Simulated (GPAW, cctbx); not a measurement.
# Reading charge transfer from structure factors

CuPd, Pm-3m (no. 221), a = 3.0179 Å, b = 3.0179 Å, c = 3.0179 Å, α = 90.00°, β = 90.00°, γ = 90.00°.

```
atom  mult.    x    y    z
 Pd1      1  1/2  1/2  1/2
 Cu1      1    0    0    0
```

The structure was built from the caesium chloride structure type, with a starting volume within about 10 % of a database entry's, and then relaxed; it need not be the stable form.

Absolute values of the static structure factors of the conventional cell from DFT (PBE, GPAW) against free spherical atoms, in electrons:

```csv
hkl,d (Å),free atoms,crystal
010,3.018,14.62,14.48
011,2.134,57.27,56.88
111,1.742,12.02,12.03
020,1.509,48.64,48.55
021,1.350,10.84,10.91
121,1.232,43.07,43.11
022,1.067,39.12,39.18
122,1.006,9.96,10.01
030,1.006,9.96,10.00
031,0.954,36.15,36.20
```

**Question.** Which way does charge move, and which reflections show it best?

Project each element's phase sum on the total phase. |F| rises if density moves to atoms that scatter in phase and falls if it moves to atoms that scatter against it; the rule is for low angles, since changes of shape take over beyond. Where all elements are in phase the terms compete, and the compactness of the donor's and the acceptor's density matters too.

| hkl | Pd in phase | Cu in phase | change (e) | (%) |
| --- | --- | --- | --- | --- |
| 010 | +1.0 | -1.0 | -0.14 | -1.0 |
| 011 | +1.0 | +1.0 | -0.39 | -0.7 |
| 111 | +1.0 | -1.0 | +0.01 | +0.1 |
| 020 | +1.0 | +1.0 | -0.10 | -0.2 |
| 021 | +1.0 | -1.0 | +0.07 | +0.7 |
| 121 | +1.0 | +1.0 | +0.04 | +0.1 |
| 022 | +1.0 | +1.0 | +0.06 | +0.2 |
| 122 | +1.0 | -1.0 | +0.05 | +0.5 |

Low-angle reflections that set elements apart and change by more than 0.05 e: 010 (111 hardly moves and tells little). The sign fits a gain of density on Cu and a loss on Pd. The best witness is 010, -1.0 %, where Cu enters with -1.0. The real-space density agrees: Voronoi charges Pd +0.15, Cu -0.15 e. The shortest bond, Pd–Cu, has Δρ = +0.04 e/Å³ at its midpoint, with no localised bond charge.

Wall times of the underlying runs (CuPd), on shared hosts:

| program | run | level | atoms | k-mesh | cutoff | hardware | wall time |
| --- | --- | --- | --- | --- | --- | --- | --- |
| GPAW | relaxation | PBE | 2 | 7×7×7 | 570 eV | 4 MPI ranks of Arm Neoverse V2 | 11 s |
| GPAW | SCF and density | PBE | 2 | 8×8×8 | 450 eV | 4 MPI ranks of Arm Neoverse V2 | 5.2 s |
| cctbx | structure factors | – | – | – | – | 1 thread of Arm Neoverse V2 | 0.23 s |

Each time is that of one step. Some steps read the files of earlier runs, which need not all be listed here.

[Outputs are excerpts: Python notices, other lines and further rows are left out; steps that failed or that the build refused (PBEsol, TPSS) are not shown.]

[Logs are printed without paths, hosts, clocks, repeated set-up lines and the standing remarks that a program may print on its own settings, such as how far it seeks lower states.]
